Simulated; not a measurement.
# 1T-IrSe2 monolayer in a perpendicular field, part 2 of 2

What dipole does a perpendicular field induce in the 1T-IrSe2 monolayer? A positive field points along +c.

Plane-wave DFT, PBE-D3(BJ), built-in PAW.

So far. Step 2 (Relaxation): The lattice constant a goes from 3.560 to 3.665 Å.

## (3) Atoms held, field 0

A sawtooth potential applies the field, turning back in the middle of the vacuum. With the dipole correction the typed value is the field outside the slab. The induced dipole is small, so the SCF threshold is tight.

The cell differs from the one that the last finished run ended in (c 36.607 → 20.651 Å).

File input.yaml:

```yaml
crystal:
  lattice:
    - [3.6646578339, 0.0, 0.0]
    - [-1.832328917, 3.1736867804, 0.0]
    - [0.0, 0.0, 20.6509038273]
  atoms:
    - { symbol: Se, position: [0.6666666667, 0.3333333333, 0.4358162759] }
    - { symbol: Ir, position: [0.0, 0.0, 0.5] }
    - { symbol: Se, position: [0.3333333333, 0.6666666667, 0.5641837241] }
kpoints:
  mp_grid: { grid: [18, 18, 1] }
  band_path:
    path: [[0, 0, 0], [0.5, 0, 0], [0.33333333, 0.33333333, 0], [0, 0, 0]]
    npoints: 16
hamiltonian:
  xc: pbe
  dispersion: d3bj
scf:
  occupations: { method: fermi_dirac, width: 0.02585 }
  convergence: { dr2_threshold: 1.0e-10 }
efield:
  axis: 3
  dipole_correction: true
  ramp_position: 0.97
  ramp_width: 0.06
  amplitude: 0
output:
  dos: { projected: true, e_range: [-6, 5] }
  write_potential: true
  write_density: true
  volumetric_format: npy
  elf: true
```

The run is started by

```console
dft run input.yaml --threads 2 --pin off --max-ram 3072MiB --backend cpu --events-out ev --progress --plain --runs-dir out
```

Numbers of over 12 decimals in the logs are rounded to 6 here.

What it wrote:

```text
[...]
Crystal: 3 atoms, lattice volume = 240.180 Å³
Basis set: ecut = 420 eV, 4653 PW (Γ)
Bands: 30, of which v1, the nominal top of the filled ones, is band 25 counted from 1 (24 counted from 0)
Symmetry: 6 space group operations
k-points: 37 of 324 (time reversal used)
[...]
SCF iter   1: F=—  HF=-22874.871891 eV  |F-HF|=—  |Δ(HF+E_count)|=         —  Δρ=2.69e-3  dr2=1.20e-2  ethr=1.77e-3  p=-0.000 e·Å  D=-4.73e-14 V/Å  ΔV_dip=0.00 eV  dr2_dipole=6.69e-9  V_vac-E_F(+/−)=5.13/5.13 eV  ⟨swp⟩=9.0  Hψ=5336  notcnv=0
efield: sawtooth ramp at fractional position 0.9700 (set: `efield.ramp_position`, or a place that a band, a saddle search or an elastic batch's reference lends), width 0.0600; the density the first Hamiltonian is built on has a dipole p = -0.000 e·Å; the dipole correction subtracts the counter field D = -4.73e-14 V/Å, which shifts the + side's vacuum level by +0.00 eV against the − side's; the planar-averaged density in the ramp window peaks in size at 1.0e-5 e/Å³
[...]
SCF iter   2: F=—  HF=-22874.869146 eV  |F-HF|=—  |Δ(HF+E_count)|=   2.75e-3  Δρ=1.21e-3  dr2=3.91e-3  ethr=2.46e-5  p=0.000 e·Å  D=1.58e-5 V/Å  ΔV_dip=-0.00 eV  dr2_dipole=9.04e-9  V_vac-E_F(+/−)=5.28/5.28 eV  ⟨swp⟩=3.2  Hψ=2571  notcnv=0  defer=37
[...]
SCF iter  11: F=-22874.868555 eV  HF=-22874.868555 eV  |F-HF|=1.82e-11  |Δ(HF+E_count)|=  6.18e-11  Δρ=5.64e-8  dr2=1.30e-11  ethr=1.00e-12  p=0.000 e·Å  D=4.97e-8 V/Å  ΔV_dip=-0.00 eV  dr2_dipole=7.82e-13  V_vac-E_F(+/−)=5.29/5.29 eV  ⟨swp⟩=9.8  Hψ=3365  notcnv=0
SCF 1 converged in 11 iterations: F = -22874.868555 eV  dr2 = 1.30e-11
[...]
NSCF: frozen V_eff on 49 k-points
efield: sawtooth ramp at fractional position 0.9700 (kept from the solve that this one continues, or follows in the run), width 0.0600; the density the first Hamiltonian is built on has a dipole p = 0.000 e·Å; the dipole correction subtracts the counter field D = 4.97e-8 V/Å, which shifts the + side's vacuum level by -0.00 eV against the − side's; the planar-averaged density in the ramp window peaks in size at 1.1e-5 e/Å³
WARN: The output density's exchange-correlation potential varies sharply where the density is thin. Do not read a vacuum level from v_tot or v_xc, or from such a field of the output density. On a cell that repeats whose density bears no net charge and no dipole along the vacuum's axis use v_es (v_loc + v_h of the components); under efield.dipole_correction with no amplitude use v_es + v_field, which holds any externa [...]
SCF converged after 11 iterations
Free energy (F): -22874.868555 eV
[...]
Internal energy: -22874.854736 eV  (E = F + TS)
E sigma→0 (E₀):  -22874.861646 eV
Entropy (-TS):   -0.013819 eV (-4.606 meV/atom)
Fermi energy:    -0.807050 eV
Dipole field:    D = -0.000001 V/Å  (p = -0.000001 e·Å, saw-weighted, corrected)
Work function:   Φ+ = 5.2938 eV   Φ− = 5.2938 eV
Levels:          The Fermi level and band energies are counted from a zero that moves with the ramp; work functions are not
[...]
--- Band table (eV; the first three rows and the last of 37) ---
  k-point 0: bands = [... 21 lower, -1.8111, -1.5245, -1.0029, -1.0029, 2.6731, 2.6731, 3.5423, 4.1051, ... 1 higher]
  k-point 1: bands = [... 21 lower, -1.7592, -1.7385, -0.9572, -0.8586, 2.3911, 2.6100, 3.6468, 4.1612, ... 1 higher]
  k-point 2: bands = [... 21 lower, -2.0980, -1.5575, -0.8599, -0.6960, 1.8251, 2.4576, 3.9112, 4.3091, ... 1 higher]
  k-point 36: bands = [... 21 lower, -3.4026, -2.5163, -1.1139, -1.1139, 1.4802, 1.4802, 5.4478, 7.1835, ... 1 higher]
```

Wall time 24 s (2 threads of Arm Neoverse V1, shared host); peak memory 0.61 GiB.

The column dr2 measures how far the density is from self-consistency, as an energy; F and HF (Harris–Foulkes) agree once it is small.

Numbers from this step:

* energy at zero smearing: -22874.8616 eV
* work function, upper face: 5.294 eV
* dipole along the normal: -1.38e-6 e·Å

Running mean over a fixed 2.7 Å (it still follows the layers) of the planar mean; the ramp of the sawtooth is left out. Electron's electrostatic potential energy less the Fermi level against z:

z (Å), electron's electrostatic potential energy less the Fermi level (eV) and a bar from the least value:
```
      3.0       5.29 ##############################
      3.5       5.29 ##############################
      4.0       5.29 ##############################
      4.5       5.29 ##############################
      5.0       5.29 ##############################
      5.5       5.28 ##############################
      6.0       5.25 ##############################
      6.5       5.10 ##############################
      7.0       4.44 ############################
      7.5       3.07 #########################
      8.0       1.39 #####################
      8.5      -0.94 ################
      9.0      -3.91 #########
      9.5      -6.54 ###
     10.0      -7.65 
     10.5      -7.74 
     11.0      -7.06 ##
     11.5      -4.81 #######
     12.0      -1.80 ##############
     12.5       0.78 ####################
     13.0       2.60 ########################
     13.5       4.08 ###########################
     14.0       4.99 #############################
     14.5       5.22 ##############################
     15.0       5.28 ##############################
     15.5       5.29 ##############################
     16.0       5.29 ##############################
     16.5       5.29 ##############################
     17.0       5.29 ##############################
     17.5       5.29 ##############################
```

The density of states has structure finer than the step of the table below, so its rows give means over 0.2 eV, whole bins alone (the curve runs from -6 to 1.99 eV). Peaks (eV: height): -4.92: 9.72, -4.73: 6.67, -3.68: 5.65, -1.53: 6.15, -1.26: 5.88, 0.01: 11.9, 0.09: 8.43.

Density of states against energy, zero at the Fermi level; means over each step:

```
energy (eV)  density of states (states/eV a cell)
       -5.8                                  1.28
       -5.6                                  1.63
       -5.4                                 0.982
       -5.2                                  1.76
       -5.0                                  3.73
       -4.8                                  6.20
       -4.6                                  4.57
       -4.4                                  3.49
       -4.2                                  2.86
       -4.0                                  1.18
       -3.8                                  3.00
       -3.6                                  4.15
       -3.4                                  3.07
       -3.2                                  2.39
       -3.0                                  1.47
       -2.8                                  1.58
       -2.6                                  2.20
       -2.4                                  1.83
       -2.2                                  1.70
       -2.0                                  1.35
       -1.8                                  2.77
       -1.6                                  4.39
       -1.4                                  3.77
       -1.2                                  3.02
       -1.0                                  2.84
       -0.8                                  3.31
       -0.6                                  3.74
       -0.4                                  2.04
       -0.2                                  3.46
        0.0                                  6.12
        0.2                                  1.35
        0.4                                     0
        0.6                                     0
        0.8                                     0
        1.0                                     0
        1.2                                     0
        1.4                                     0
        1.6                                     0
        1.8                                0.0839
```

Projected DOS per atom over height of the atomic layer and energy from the Fermi level. Layers: Se Ir Se from below.

Values in states/eV, 22 rows by 3 columns, each cell a mean:
```
0.19 0.30 0.19
0.00 0.00 0.00
0.00 0.00 0.00
0.00 0.00 0.00
0.05 0.08 0.05
1.39 1.98 1.39
0.60 1.36 0.60
1.00 1.47 1.00
0.53 1.69 0.53
0.50 3.41 0.50
0.74 1.03 0.74
0.46 0.63 0.46
0.47 1.07 0.47
0.36 0.78 0.36
0.72 1.17 0.72
1.09 1.59 1.09
0.46 0.61 0.46
0.90 1.67 0.90
1.64 2.54 1.64
0.78 1.12 0.78
0.41 0.47 0.41
0.40 0.46 0.40
```
Columns: height of the atomic layer (Å) from 9 to 11.7; rows upwards: energy from the Fermi level (eV) from -5.96 to 1.96.

The electronic bands at the labelled points (eV, zero at the Fermi level):

```
  point  band 22  band 23  band 24  band 25  band 26  band 27  band 28  band 29
      Γ    -1.00    -0.72    -0.20    -0.20     3.48     3.48     4.35     4.91
halfway    -1.69    -0.65    -0.09     0.08     1.88     3.00     5.44     5.74
      M    -1.76    -1.65    -1.29    -1.09     3.10     3.21     4.90     5.93
halfway    -2.15    -1.51    -0.80    -0.43     2.38     2.87     5.66     7.01
      K    -2.60    -1.71    -0.31    -0.31     2.29     2.29     6.25     7.99
halfway    -1.51    -0.91    -0.14     0.10     2.12     2.37     5.95     6.01
      Γ    -1.00    -0.72    -0.20    -0.20     3.48     3.48     4.35     4.91
```

Valence density in the ca plane at fractional y = 0.000, with atoms of Ir within 0.2 Å of it. It is the smooth field of the valence electrons, not physical close to the nuclei.

Ten steps, logarithmic in the rise over the least value, from '0' (0.0 e/Å³) to '9' (8.9 e/Å³), each cell a mean:
```
00000000000000000001247999742100000000000000
00000000000000000001235787532100000000000000
00000000000000000012233454332210000000000000
00000000000000000112333333333210000000000000
00000000000000000123333222333221000000000000
00000000000000000122333222333211000000000000
00000000000000000012233333332210000000000000
00000000000000000011234666432110000000000000
00000000000000000001236898632100000000000000
00000000000000000001247999742100000000000000
```
Columns run along c (16.0 Å, from fractional 0.08 to 0.86 of the cell), rows up along a (3.7 Å). Atoms in or near the plane, at fractional coordinates: Ir at (0.50, 0.00).

ELF in the ca plane at fractional y = 0.000, with atoms of Ir within 0.2 Å of it. It is the smooth field of the valence electrons, not physical close to the nuclei.

Values, 6 rows by 16 columns, each cell a mean:
```
0.00 0.00 0.00 0.00 0.00 0.00 0.05 0.25 0.56 0.50 0.21 0.03 0.00 0.00 0.00 0.00
0.00 0.00 0.00 0.00 0.00 0.04 0.25 0.44 0.34 0.35 0.43 0.20 0.02 0.00 0.00 0.00
0.00 0.00 0.00 0.00 0.01 0.14 0.56 0.62 0.31 0.39 0.64 0.49 0.09 0.00 0.00 0.00
0.00 0.00 0.00 0.00 0.01 0.11 0.49 0.60 0.32 0.39 0.61 0.42 0.07 0.00 0.00 0.00
0.00 0.00 0.00 0.00 0.00 0.02 0.15 0.35 0.40 0.37 0.33 0.11 0.01 0.00 0.00 0.00
0.00 0.00 0.00 0.00 0.00 0.00 0.04 0.26 0.57 0.55 0.20 0.02 0.00 0.00 0.00 0.00
```
Columns run along c (16.0 Å, from fractional 0.08 to 0.86 of the cell), rows up along a (3.7 Å). Atoms in or near the plane, at fractional coordinates: Ir at (0.50, 0.00).

Electrostatic potential energy in the ca plane at fractional y = 0.000, with atoms of Ir within 0.2 Å of it. With pseudopotentials it is smooth inside the atoms' cores, unlike the true potential.

Ten even steps from '0' (-37 eV) to '9' (4 eV), each cell a mean:
```
99999999999999999999971000179999999999999999
99999999999999999999984001489999999999999999
99999999999999999999887656789999999999999999
99999999999999999998888888888899999999999999
99999999999999999998778999877899999999999999
99999999999999999998778999877899999999999999
99999999999999999999888778888999999999999999
99999999999999999999986323689999999999999999
99999999999999999999972000279999999999999999
99999999999999999999960000079999999999999999
```
Columns run along c (16.0 Å, from fractional 0.08 to 0.86 of the cell; values clipped at the 3rd and 97th percentile), rows up along a (3.7 Å). Atoms in or near the plane, at fractional coordinates: Ir at (0.50, 0.00).

The work function of the upper face is 5.29 eV.

## (4) Atoms held, field 0.1 V/Å

input.yaml, as its differences from that of step 3:

```diff
@@ -25,5 +25,4 @@
   ramp_width: 0.06
-  amplitude: 0
+  amplitude: 0.1
 output:
-  dos: { projected: true, e_range: [-6, 5] }
   write_potential: true
@@ -31,2 +30 @@
   volumetric_format: npy
-  elf: true
```

What it wrote:

```text
[...]
Crystal: 3 atoms, lattice volume = 240.180 Å³
Basis set: ecut = 420 eV, 4653 PW (Γ)
Bands: 30, of which v1, the nominal top of the filled ones, is band 25 counted from 1 (24 counted from 0)
Symmetry: 6 space group operations
k-points: 37 of 324 (time reversal used)
[...]
k-point 0: bands = [... 21 lower, -1.8121, -1.5248, -1.0035, -1.0035, 2.6725, 2.6725, 3.4855, 4.0956, ... 1 higher]
  k-point 1: bands = [... 21 lower, -1.7622, -1.7368, -0.9578, -0.8592, 2.3905, 2.6094, 3.5804, 4.1639, ... 1 higher]
  k-point 2: bands = [... 21 lower, -2.0986, -1.5582, -0.8605, -0.6965, 1.8244, 2.4570, 3.8163, 4.3512, ... 1 higher]
  k-point 36: bands = [... 21 lower, -3.4032, -2.5169, -1.1169, -1.1120, 1.4761, 1.4831, 5.4465, 7.1591, ... 1 higher]
[key lines of the parts left out:]
SCF converged after 14 iterations
Free energy (F): -22874.870173 eV
Fermi energy:    -0.807683 eV
Dipole field:    D = 0.024378 V/Å  (p = 0.032357 e·Å, saw-weighted, corrected)
```

Wall time 25 s (2 threads); peak memory 0.59 GiB; 50 s of CPU time.

The dipole is 0.0324 e·Å.

## (5) Atoms held, field -0.1 V/Å

input.yaml, as its differences from that of step 4:

```diff
@@ -25,3 +25,3 @@
   ramp_width: 0.06
-  amplitude: 0.1
+  amplitude: -0.1
 output:
```

What it wrote:

```text
[...]
Crystal: 3 atoms, lattice volume = 240.180 Å³
Basis set: ecut = 420 eV, 4653 PW (Γ)
Bands: 30, of which v1, the nominal top of the filled ones, is band 25 counted from 1 (24 counted from 0)
Symmetry: 6 space group operations
k-points: 37 of 324 (time reversal used)
[...]
k-point 0: bands = [... 21 lower, -1.8121, -1.5248, -1.0035, -1.0035, 2.6725, 2.6725, 3.4855, 4.0956, ... 1 higher]
  k-point 1: bands = [... 21 lower, -1.7622, -1.7368, -0.9578, -0.8592, 2.3905, 2.6094, 3.5804, 4.1639, ... 1 higher]
  k-point 2: bands = [... 21 lower, -2.0986, -1.5582, -0.8605, -0.6965, 1.8244, 2.4570, 3.8163, 4.3512, ... 1 higher]
  k-point 36: bands = [... 21 lower, -3.4032, -2.5169, -1.1169, -1.1120, 1.4761, 1.4831, 5.4465, 7.1591, ... 1 higher]
[key lines of the parts left out:]
SCF converged after 14 iterations
Free energy (F): -22874.870173 eV
Fermi energy:    -0.807683 eV
Dipole field:    D = -0.024378 V/Å  (p = -0.032357 e·Å, saw-weighted, corrected)
```

It took 25 s on 2 threads; peak memory 0.59 GiB; 49 s of CPU time.

The dipole is -0.0324 e·Å.

## (6) Response, atoms held

This step: plane-wave DFT, PBE-D3(BJ), built-in PAW; response to a field along the normal, atoms held.

The dipoles give the slope, and the difference of two potentials shows where the field is screened.

This step gave:

- equivalent conductor thickness p/(ε₀AE): 5.034 Å
- distance between the outer atoms: 2.651 Å

Dipole of the cell against applied field:

```
applied field (V/Å)  dipole of the cell (e·Å)
            -0.1000                   -0.0324
             0.0000                   -1.4e-6
             0.1000                    0.0324
```

Local field over the applied field, running mean. From the potentials at -0.1 and 0.1 V/Å; running mean over 2.5 Å. Local field over applied field against z:

z (Å), local field over applied field and a bar:
```
     4.02      0.999 ##############################
     4.45      0.998 ##############################
     4.88      0.996 ##############################
     5.31      0.989 ##############################
     5.74      0.975 #############################
     6.17      0.943 ############################
     6.60      0.878 ##########################
     7.03      0.767 #######################
     7.46      0.620 ##################
     7.89      0.469 ##############
     8.32      0.322 #########
     8.75      0.189 #####
     9.18      0.093 ##
     9.61      0.044 
    10.04      0.029 
    10.61      0.029 
    11.04      0.044 
    11.47      0.093 ##
    11.90      0.189 #####
    12.33      0.322 #########
    12.76      0.469 ##############
    13.19      0.620 ##################
    13.62      0.767 #######################
    14.05      0.878 ##########################
    14.48      0.943 ############################
    14.91      0.975 #############################
    15.34      0.989 ##############################
    15.78      0.996 ##############################
    16.21      0.998 ##############################
    16.64      0.999 ##############################
```

The induced electron density oscillates, so the rows of the table below give means over windows of 0.5 Å about each position, cut where the curve ends. Its maxima inside the range that stand out by 2 % of the span (Å: e/Å³ per V/Å): 8.03: 0.00379, 9.46: 8.4e-4, 10.61: 2.4e-4, 11.62: -6.0e-5. Its minima: 9.03: 6.0e-5, 10.04: -2.4e-4, 11.19: -8.4e-4, 12.62: -0.00379.

Electrons, planar mean, per unit field. The induced electron density by z; means over each step:

```
z (Å)  induced electron density (e/Å³ per V/Å)
  4.5                                   8.9e-6
  5.0                                   2.7e-5
  5.5                                   7.6e-5
  6.0                                   2.1e-4
  6.5                                   5.5e-4
  7.0                                  0.00134
  7.5                                  0.00272
  8.0                                  0.00359
  8.5                                  0.00164
  9.0                                   1.9e-4
  9.5                                   6.2e-4
 10.0                                  -1.1e-4
 10.5                                   1.1e-4
 11.0                                  -4.5e-4
 11.5                                  -3.1e-4
 12.0                                  -9.1e-4
 12.5                                 -0.00328
 13.0                                 -0.00316
 13.5                                 -0.00171
 14.0                                  -7.2e-4
 14.5                                  -2.9e-4
 15.0                                  -1.0e-4
 15.5                                  -3.7e-5
 16.0                                  -1.2e-5
 16.5                                  -4.7e-6
```

By hand: between -0.1 and 0.1 V/Å the dipole changes by 0.06471 e·Å, a slope of 0.3236 e·Å²/V. A perfect conductor of thickness t has p = ε₀AEt, so t = 180.95 × 0.3236 / 11.630 = 5.03 Å (e/ε₀ = 180.95 V·Å, A in Å²).

The induced dipole is that of a conductor 5.03 Å thick.

## (7) Outcome

| Quantity | Value |
| --- | --- |
| gap without field | none |
| work function, upper face | 5.29 eV |
| equivalent conductor thickness, atoms held | 5.03 Å |

The induced dipole equals that of a perfect conductor 5.03 Å thick, while the outer atoms lie 2.65 Å apart. There is no gap over 0.03 eV, with or without the field. The first relaxation ran with spin and lost its moment, and the later runs have none; other magnetic states were not tried. Spin-orbit coupling is left out, which matters for the bands of elements this heavy.

[Logs are printed without paths, hosts, clocks, repeated set-up lines and the standing remarks that a program may print on its own settings, such as how far it seeks lower states.]

[Hosts, paths, dates, database ids (printed as entryN), source tags and the programs' standing remarks are cut or masked in the printed files.]

[Maps of the electrostatic potential energy from the program leave out the sawtooth potential of an applied field or a dipole correction, so their vacuum need not be flat; planar profiles and work functions include it.]

[The density of states shown here was stored with 400 of the rows of the run's finer table, so its peaks can read low, often by over a quarter, or be missed, and its means over a window can be off by a tenth or more.]
